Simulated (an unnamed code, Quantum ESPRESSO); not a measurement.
# Mode couplings of TiRe in the B2 ordering in a second program

What λ does ph.x give for TiRe in the B2 ordering, and how does it hang on the broadening? The first relaxation steps of the session are not shown, so no cell shown is the starting entry, unless a step says so.

Calculated with the unnamed code and Quantum ESPRESSO 7.5; DFT PBEsol, scalar-relativistic, plane waves, PAW, in the first sound run; inputs show where later runs differ.

The structure was built from a prototype and need not be the compound's stable phase.

## Step 1: The cell after earlier relaxation steps

The structure is cubic, space group Pm-3m (No. 221). The conventional cell has a = 3.082 Å, b = 3.082 Å, c = 3.082 Å, α = 90.00°, β = 90.00°, γ = 90.00°. Re has 8 Ti at 2.67 Å nearest. Nearest to Ti lie 8 Re at 2.67 Å. Farther neighbours are not listed.

## Step 2: Relaxation

The structure is brought to rest under this functional. Earlier relaxation steps are not shown.

File input.yaml:

```yaml
crystal:
  lattice:
    - [3.08218847, 0.0, 0.0]
    - [0.0, 3.08218847, 0.0]
    - [0.0, 0.0, 3.08218847]
  atoms:
    - { symbol: Re, position: [0.0, 0.0, 0.0] }
    - { symbol: Ti, position: [0.5, 0.5, 0.5] }
kpoints:
  mp_grid: { grid: [10, 10, 10] }
hamiltonian:
  xc: pbesol
scf:
  occupations: { method: gaussian, width: 0.1 }
output:
  forces: true
  stress: true
  eigenvalues: true
relax:
  adjacent_minimum: "off"
  f_tol: 0.005
  max_steps: 80
  cell: { stress_tol: 0.05 }
```

On the command line:

```bash
$ dft run input.yaml --threads 4 --pin off --max-ram 8192MiB --backend cpu --events-out ev --progress --plain --runs-dir out
```

Numbers of over 12 decimals in the logs are rounded to 6 here.

The program printed:

```text
[the first part of the log is left out]
  E_xc         = -499.144465
  E_vxc        = -427.259714  (∫ρ·V_xc dr)
  E_paw        = -9553.868502  (= ΣΔE_a)
  E_vpaw       = -316.611024  (= ΣTr[D̂ρ^β])
  E_aug_tail   = 0.000037  (compensation charges beyond the density's cutoff)
  E_ewald      = -3118.719887
  E_core_change = 0.372646  (= ΣΔE_core)
  E_smearing   = -0.005301  (= −TS)
  E_closure    = 0.000000  (closes the sum)
  Σ components = -13211.937730   (vs F -13211.937730, Δ=0.00e0)
--- Forces (eV/Å), atoms counted from 1 ---
  atom   1  Re     0.00000000     0.00000000    -0.00000000
  atom   2  Ti     0.00000000     0.00000000     0.00000000
  max |Σ_I F_I| component: 2.22e-29 eV/Å
--- Stress (GPa, compression-positive) ---
       -0.000985      -0.000000       0.000000
       -0.000000      -0.000985       0.000000
        0.000000       0.000000      -0.000985
  P = ⅓ Tr σ = -0.0010 GPa (-0.010 kbar)
--- Band table (eV; the first three rows and the last of 56) ---
  k-point 0: bands = ["-59.6269", "-36.2293", "-21.4575", "-21.4575", "-21.4575", "-12.5051", "-12.5051", "-12.5051", "11.7037", "15.0872", "15.0872", "19.4362", "19.4362", "19.4362", "22.4812", "22.4812", "24.4636", "24.4636"]
  k-point 1: bands = ["-59.6260", "-36.2277", "-21.4760", "-21.4547", "-21.4547", "-12.5318", "-12.5063", "-12.5063", "11.9279", "15.1988", "15.2617", "19.3969", "19.3969", "19.5271", "22.2293", "22.5695", "23.9130", "23.9130"]
  k-point 2: bands = ["-59.6238", "-36.2235", "-21.5243", "-21.4473", "-21.4473", "-12.6011", "-12.5095", "-12.5095", "12.5599", "15.5250", "15.7324", "19.3081", "19.3081", "19.7933", "21.5519", "22.8053", "22.8687", "22.8687"]
  k-point 55: bands = ["-59.6013", "-36.1634", "-21.6192", "-21.6192", "-21.6192", "-12.7275", "-12.7275", "-12.7275", "16.8696", "16.8696", "16.8696", "18.7956", "18.7956", "18.7956", "22.6847", "22.6847", "23.4075", "23.4075"]
--- Relaxed structure (3 steps of the walk, 2 accepted, 1 SCFs on fresh bases) ---
  F+E_penalty+E_count = -13211.93772998 eV   max|allowed force component| = 1.098e-29 eV/Å   (the final SCF, on the basis selected at the relaxed cell)
  cell:  # Å, volume = 29.3173 Å³
    - [3.083481, 0, 0]
    - [0, 3.083481, 0.0]
    - [0, 0.0, 3.083481]
  atoms:
    - { symbol: Re, position: [0, 0, 0] }
    - { symbol: Ti, position: [0.5, 0.5, 0.5] }
```

It took 2.1 s on 4 threads of Arm Neoverse V2, shared host; peak memory 0.35 GiB; 7 s of CPU time.

Little changed from the start: no atom moved by 0.005 Å and no cell edge by 0.1 %.

Numbers from this step:

```yaml
pressure: -9.85e-4 GPa
volume_per_atom: 14.66 Å³
metallic_on_mesh: yes
gap_on_the_k_mesh: 0 eV
```

The largest force is now zero by symmetry and the largest stress component 9.8e-4 GPa.

## Step 3: Second program, ground state

ph.x needs a tightly converged ground state on the same k mesh; the cell is that of the step before.

This step: DFT PBEsol, scalar-relativistic, plane waves, GBRV ultrasoft pseudopotentials (Quantum ESPRESSO 7.5).

File pw.in:

```
&control
   calculation = 'scf'
   prefix = 'x'
   outdir = './tmp'
   pseudo_dir = './pseudo'
   tprnfor = .true.
   tstress = .true.
/
&system
   ibrav = 1
   celldm(1) = 5.82693442
   nat = 2
   ntyp = 2
   ecutwfc = 45.0
   ecutrho = 360.0
   occupations = 'smearing'
   smearing = 'mp'
   degauss = 0.01469973
   nbnd = 23
/
&electrons
   conv_thr = 1.0d-11
   mixing_beta = 0.5
/
ATOMIC_SPECIES
 Re    186.2070  Re.upf
 Ti     47.8670  Ti.upf
ATOMIC_POSITIONS crystal
 Re     0.000000000   0.000000000   0.000000000
 Ti     0.500000000   0.500000000   0.500000000
K_POINTS automatic
 6 6 6 0 0 0
```

On the command line:

```bash
$ OMP_NUM_THREADS=1 mpirun -n 4 pw.x -nk 4 -in pw.in > pw.x.log
```

The program printed:

```text
Program PWSCF v.7.5

     This program is part of the open-source Quantum ESPRESSO suite
     for quantum simulation of materials; please cite
         "P. Giannozzi et al., J. Phys.:Condens. Matter 21 395502 (2009);
         "P. Giannozzi et al., J. Phys.:Condens. Matter 29 465901 (2017);
         "P. Giannozzi et al., J. Chem. Phys. 152 154105 (2020);
     in publications or presentations arising from this work. More details at

     G-vector sticks info
     --------------------
     sticks:   dense  smooth     PW     G-vecs:    dense   smooth      PW
     Sum         973     489    161                22887     8121    1503

     Using Slab Decomposition

     bravais-lattice index     =            1
     lattice parameter (alat)  =       5.8269  a.u.
     unit-cell volume          =     197.8429 (a.u.)^3
     number of atoms/cell      =            2
     number of atomic types    =            2
     number of electrons       =        27.00
     number of Kohn-Sham states=           23
     kinetic-energy cutoff     =      45.0000  Ry
     charge density cutoff     =     360.0000  Ry
     scf convergence threshold =      1.0E-11
     mixing beta               =       0.5000
     number of iterations used =            8  plain     mixing
     Exchange-correlation= SLA  PW   PSX  PSC
                           (   1   4  10   8   0   0   0)

     celldm(1)=   5.826934  celldm(2)=   0.000000  celldm(3)=   0.000000
     celldm(4)=   0.000000  celldm(5)=   0.000000  celldm(6)=   0.000000

     crystal axes: (cart. coord. in units of alat)
               a(1) = (   1.000000   0.000000   0.000000 )
               a(2) = (   0.000000   1.000000   0.000000 )
               a(3) = (   0.000000   0.000000   1.000000 )

     reciprocal axes: (cart. coord. in units 2 pi/alat)
               b(1) = (  1.000000  0.000000  0.000000 )
               b(2) = (  0.000000  1.000000  0.000000 )
               b(3) = (  0.000000  0.000000  1.000000 )

     PseudoPot. # 1 for Re read from file:
     ./pseudo/Re.upf
     Pseudo is Ultrasoft + core correction, Zval = 15.0
     Using radial grid of  981 points,  8 beta functions with:
                l(1) =   0
                l(2) =   0
                l(3) =   1
                l(4) =   1
                l(5) =   2
                l(6) =   2
                l(7) =   3
                l(8) =   3
     Q(r) pseudized with  8 coefficients,  rinner =    1.150   1.150   1.150
                                                       1.150   1.150   1.150
                                                       1.150

     PseudoPot. # 2 for Ti read from file:
     ./pseudo/Ti.upf
     Pseudo is Ultrasoft + core correction, Zval = 12.0
     Using radial grid of  851 points,  6 beta functions with:
                l(1) =   0
                l(2) =   0
                l(3) =   1
                l(4) =   1
                l(5) =   2
                l(6) =   2
     Q(r) pseudized with  6 coefficients,  rinner =    1.000   1.000   1.000
                                                       1.000   1.000

     atomic species   valence    mass     pseudopotential
     Re               15.00   186.20700     Re( 1.00)
     Ti               12.00    47.86700     Ti( 1.00)

     48 Sym. Ops., with inversion, found

   Cartesian axes

     site n.     atom                  positions (alat units)
         1        Re     tau(   1) = (   0.0000000   0.0000000   0.0000000  )
         2        Ti     tau(   2) = (   0.5000000   0.5000000   0.5000000  )

     number of k points=    20  Methfessel-Paxton smearing, width (Ry)=  0.0147
                       cart. coord. in units 2pi/alat
        k(    1) = (   0.0000000   0.0000000   0.0000000), wk =   0.0092593
        k(    2) = (   0.0000000   0.0000000   0.1666667), wk =   0.0555556
        k(    3) = (   0.0000000   0.0000000   0.3333333), wk =   0.0555556
        k(    4) = (   0.0000000   0.0000000  -0.5000000), wk =   0.0277778
        k(    5) = (   0.0000000   0.1666667   0.1666667), wk =   0.1111111
        k(    6) = (   0.0000000   0.1666667   0.3333333), wk =   0.2222222
        k(    7) = (   0.0000000   0.1666667  -0.5000000), wk =   0.1111111
        k(    8) = (   0.0000000   0.3333333   0.3333333), wk =   0.1111111
        k(    9) = (   0.0000000   0.3333333  -0.5000000), wk =   0.1111111
        k(   10) = (   0.0000000  -0.5000000  -0.5000000), wk =   0.0277778
        k(   11) = (   0.1666667   0.1666667   0.1666667), wk =   0.0740741
        k(   12) = (   0.1666667   0.1666667   0.3333333), wk =   0.2222222
        k(   13) = (   0.1666667   0.1666667  -0.5000000), wk =   0.1111111
        k(   14) = (   0.1666667   0.3333333   0.3333333), wk =   0.2222222
        k(   15) = (   0.1666667   0.3333333  -0.5000000), wk =   0.2222222
        k(   16) = (   0.1666667  -0.5000000  -0.5000000), wk =   0.0555556
        k(   17) = (   0.3333333   0.3333333   0.3333333), wk =   0.0740741
        k(   18) = (   0.3333333   0.3333333  -0.5000000), wk =   0.1111111
        k(   19) = (   0.3333333  -0.5000000  -0.5000000), wk =   0.0555556
        k(   20) = (  -0.5000000  -0.5000000  -0.5000000), wk =   0.0092593

     Dense  grid:    22887 G-vectors     FFT dimensions: (  36,  36,  36)

     Smooth grid:     8121 G-vectors     FFT dimensions: (  25,  25,  25)

     Check: negative core charge=   -0.000007

     Initial potential from superposition of free atoms

     starting charge      25.4999, renormalised to      27.0000

     negative rho (up, down):  1.449E-01 0.000E+00
     Starting wfcs are   23 randomized atomic wfcs

     Self-consistent Calculation

     iteration #  1     ecut=    45.00 Ry     beta= 0.50
     Davidson diagonalization with overlap
     ethr =  1.00E-02,  avg # of iterations =  3.5

     negative rho (up, down):  1.540E-01 0.000E+00

     total energy              =    -309.03702245 Ry
     estimated scf accuracy    <       1.41585530 Ry

     iteration #  2     ecut=    45.00 Ry     beta= 0.50
     Davidson diagonalization with overlap
     ethr =  5.24E-03,  avg # of iterations =  2.1

     negative rho (up, down):  1.435E-01 0.000E+00

     total energy              =    -309.17042559 Ry
     estimated scf accuracy    <       2.94873571 Ry

     iteration #  3     ecut=    45.00 Ry     beta= 0.50
     Davidson diagonalization with overlap
     ethr =  5.24E-03,  avg # of iterations =  1.4

     negative rho (up, down):  1.430E-01 0.000E+00

     total energy              =    -309.57306974 Ry
     estimated scf accuracy    <       0.05578043 Ry

[...]
negative rho (up, down):  1.418E-01 0.000E+00

     total energy              =    -309.58325750 Ry
     estimated scf accuracy    <       0.00397129 Ry

     iteration #  7     ecut=    45.00 Ry     beta= 0.50
     Davidson diagonalization with overlap
     ethr =  1.47E-05,  avg # of iterations =  1.0

     negative rho (up, down):  1.419E-01 0.000E+00

     total energy              =    -309.58336571 Ry
     estimated scf accuracy    <       0.00039623 Ry

     iteration #  8     ecut=    45.00 Ry     beta= 0.50
     Davidson diagonalization with overlap
     ethr =  1.47E-06,  avg # of iterations =  1.6

     negative rho (up, down):  1.419E-01 0.000E+00

     total energy              =    -309.58341510 Ry
     estimated scf accuracy    <       0.00000124 Ry

     iteration #  9     ecut=    45.00 Ry     beta= 0.50
     Davidson diagonalization with overlap
     ethr =  4.58E-09,  avg # of iterations =  2.2

     negative rho (up, down):  1.419E-01 0.000E+00

     total energy              =    -309.58341566 Ry
     estimated scf accuracy    <       0.00000191 Ry

     iteration # 10     ecut=    45.00 Ry     beta= 0.50
     Davidson diagonalization with overlap
     ethr =  4.58E-09,  avg # of iterations =  1.1

     negative rho (up, down):  1.419E-01 0.000E+00

     total energy              =    -309.58341576 Ry
     estimated scf accuracy    <       0.00000013 Ry

     iteration # 11     ecut=    45.00 Ry     beta= 0.50
     Davidson diagonalization with overlap
     ethr =  4.72E-10,  avg # of iterations =  1.8

     negative rho (up, down):  1.419E-01 0.000E+00

     total energy              =    -309.58341577 Ry
     estimated scf accuracy    <          5.8E-09 Ry

     iteration # 12     ecut=    45.00 Ry     beta= 0.50
     Davidson diagonalization with overlap
     ethr =  2.16E-11,  avg # of iterations =  2.1

     negative rho (up, down):  1.419E-01 0.000E+00

     End of self-consistent calculation

          k = 0.0000 0.0000 0.0000 (  1021 PWs)   bands (ev):

   -59.4960 -36.0683 -21.2648 -21.2648 -21.2648 -12.3400 -12.3400 -12.3400
    11.8999  15.3056  15.3056  19.6499  19.6499  19.6499  22.6794  22.6794
    24.6633  24.6633  24.6633  29.3712  29.3712  29.3712  37.0807

          k = 0.0000 0.0000 0.1667 (  1001 PWs)   bands (ev):

   -59.4937 -36.0640 -21.3130 -21.2574 -21.2574 -12.4094 -12.3432 -12.3432
    12.5062  15.6129  15.7674  19.5548  19.5548  19.9003  22.0124  22.9129
    23.4218  23.4218  24.2568  27.6778  31.2733  31.2733  36.5879

          k = 0.0000 0.0000 0.3333 (  1000 PWs)   bands (ev):

   -59.4894 -36.0556 -21.4081 -21.2426 -21.2426 -12.5459 -12.3496 -12.3496
    13.9958  16.4511  16.7122  19.4385  19.4385  20.5170  20.5923  21.8263
    21.8263  23.2647  23.3738  25.1089  34.6683  34.6683  36.1460

          k = 0.0000 0.0000-0.5000 (  1020 PWs)   bands (ev):

   -59.4873 -36.0514 -21.4551 -21.2352 -21.2352 -12.6131 -12.3528 -12.3528
    15.0512  17.0604  17.1789  19.4419  19.4419  19.4866  21.1575  21.1575
    21.2559  22.4564  23.4112  24.1925  35.9373  36.0229  36.7480

          k = 0.0000 0.1667 0.1667 (   995 PWs)   bands (ev):

   -59.4916 -36.0593 -21.3165 -21.3004 -21.2506 -12.4248 -12.3863 -12.3438
    13.0582  15.9183  16.1853  19.0546  19.2664  20.4327  22.1827  22.2066
    22.4033  22.7224  24.8140  28.6246  30.0236  32.3333  36.7033

          k = 0.0000 0.1667 0.3333 (  1010 PWs)   bands (ev):

   -59.4873 -36.0497 -21.4098 -21.2989 -21.2370 -12.5310 -12.3954 -12.3451
    14.3562  16.4702  17.1345  18.7389  18.9052  19.9915  21.3062  21.6286
    22.1640  23.2249  24.3608  25.9905  32.1506  35.0317  35.7282

          k = 0.0000 0.1667-0.5000 (  1010 PWs)   bands (ev):

   -59.4852 -36.0449 -21.4589 -21.2951 -21.2302 -12.5886 -12.3946 -12.3458
    15.2553  16.5780  17.4816  18.7923  18.9996  19.3473  21.0717  21.4704
    23.1940  23.3254  23.5939  24.2270  33.4018  35.0391  35.4305

          k = 0.0000 0.3333 0.3333 (  1009 PWs)   bands (ev):

   -59.4831 -36.0378 -21.4196 -21.4036 -21.2258 -12.5126 -12.4749 -12.3361
    14.8973  16.0247  18.0485  18.6038  18.7058  19.1740  21.4854  22.4850
    22.9823  23.5162  25.1261  26.0423  30.3257  34.3344  35.0638

          k = 0.0000 0.3333-0.5000 (  1020 PWs)   bands (ev):

[...]
23.6760  24.0311  24.6732  24.7192  30.4909  33.5751  34.2219

          k = 0.0000-0.5000-0.5000 (  1024 PWs)   bands (ev):

[...]
22.8842  23.4975  25.2881  25.2881  29.2415  33.0754  33.4785

          k = 0.1667 0.1667 0.1667 (   997 PWs)   bands (ev):

[...]
22.4965  23.6358  23.6358  30.3788  30.3788  30.4379  37.1348

          k = 0.1667 0.1667 0.3333 (  1010 PWs)   bands (ev):

[...]
22.9969  23.1610  23.7225  27.3316  31.7110  33.1794  36.2128

          k = 0.1667 0.1667-0.5000 (  1006 PWs)   bands (ev):

[...]
22.9461  23.5304  24.8033  24.8903  32.6893  34.6640  34.7602

          k = 0.1667 0.3333 0.3333 (  1008 PWs)   bands (ev):

[...]
22.9949  23.8590  24.5869  27.9386  30.1145  33.2715  34.4848

          k = 0.1667 0.3333-0.5000 (  1002 PWs)   bands (ev):

[...]
23.0751  23.6136  26.0797  26.1252  30.3668  33.1954  34.0947

          k = 0.1667-0.5000-0.5000 (  1016 PWs)   bands (ev):

[...]
23.0438  23.5188  26.5599  26.5599  28.8980  32.5110  33.8492

          k = 0.3333 0.3333 0.3333 (  1009 PWs)   bands (ev):

   -59.4768 -36.0200 -21.3941 -21.3889 -21.3889 -12.5010 -12.5010 -12.4851
    16.6702  17.3104  17.4043  17.4043  18.4180  18.4180  22.8047  22.8047
    23.2402  23.2402  26.2493  29.9117  30.3384  30.3384  33.8495

          k = 0.3333 0.3333-0.5000 (  1008 PWs)   bands (ev):

   -59.4747 -36.0141 -21.4446 -21.3887 -21.3786 -12.5479 -12.5098 -12.4833
    16.5287  17.1603  17.2250  17.9323  18.3176  19.4209  22.6618  22.8844
    23.1683  23.5203  27.5872  27.9736  30.2946  31.9995  32.1101

          k = 0.3333-0.5000-0.5000 (  1016 PWs)   bands (ev):

   -59.4727 -36.0081 -21.4372 -21.4372 -21.3739 -12.5506 -12.5506 -12.5032
    16.5711  17.1991  17.1991  17.6630  19.4304  19.4304  22.7828  22.8874
    23.3926  23.5618  28.1732  28.8467  28.8467  31.3395  32.5619

          k =-0.5000-0.5000-0.5000 (   968 PWs)   bands (ev):

   -59.4705 -36.0024 -21.4259 -21.4259 -21.4259 -12.5618 -12.5618 -12.5618
    17.0903  17.0903  17.0903  18.9860  18.9860  18.9860  22.9233  22.9233
    23.5835  23.5835  27.8090  30.3683  30.3683  30.3683  30.7152

     the Fermi energy is    19.7120 ev

!    total energy              =    -309.58341577 Ry
     estimated scf accuracy    <          8.7E-12 Ry
     smearing contrib. (-TS)   =       0.00072914 Ry
     internal energy E=F+TS    =    -309.58414491 Ry

     The total energy is F=E-TS. E is the sum of the following terms:
     one-electron contribution =     -50.64447840 Ry
     hartree contribution      =      40.46547784 Ry
     xc contribution           =     -70.18346054 Ry
     ewald contribution        =    -229.22168380 Ry

     convergence has been achieved in  12 iterations

     negative rho (up, down):  1.419E-01 0.000E+00

     Forces acting on atoms (cartesian axes, Ry/au):

     atom    1 type  1   force =     0.00000000    0.00000000    0.00000000
     atom    2 type  2   force =     0.00000000    0.00000000    0.00000000

     Total force =     0.000000     Total SCF correction =     0.000000

     Computing stress (Cartesian axis) and pressure

     negative rho (up, down):  1.419E-01 0.000E+00
          total   stress  (Ry/bohr**3)                   (kbar)     P=       -6.52
  -0.00004435   0.00000000   0.00000000           -6.52        0.00        0.00
   0.00000000  -0.00004435   0.00000000            0.00       -6.52        0.00
   0.00000000   0.00000000  -0.00004435            0.00        0.00       -6.52

     Writing all to output data dir ./tmp/x.save/ :
     XML data file, charge density, pseudopotentials, collected wavefunctions

   JOB DONE.
```

Numbers from this step:

| Quantity | Value |
| --- | --- |
| pressure | -0.6520 GPa |

With these potentials, mesh and smearing the cell is at -0.65 GPa.

(Part 1 of 5 ends here.)

[Logs are printed without paths, hosts, clocks, repeated set-up lines and the standing remarks that a program may print on its own settings, such as how far it seeks lower states.]

[Hosts, paths, dates, database ids (printed as entryN), source tags and the programs' standing remarks are cut or masked in the printed files.]
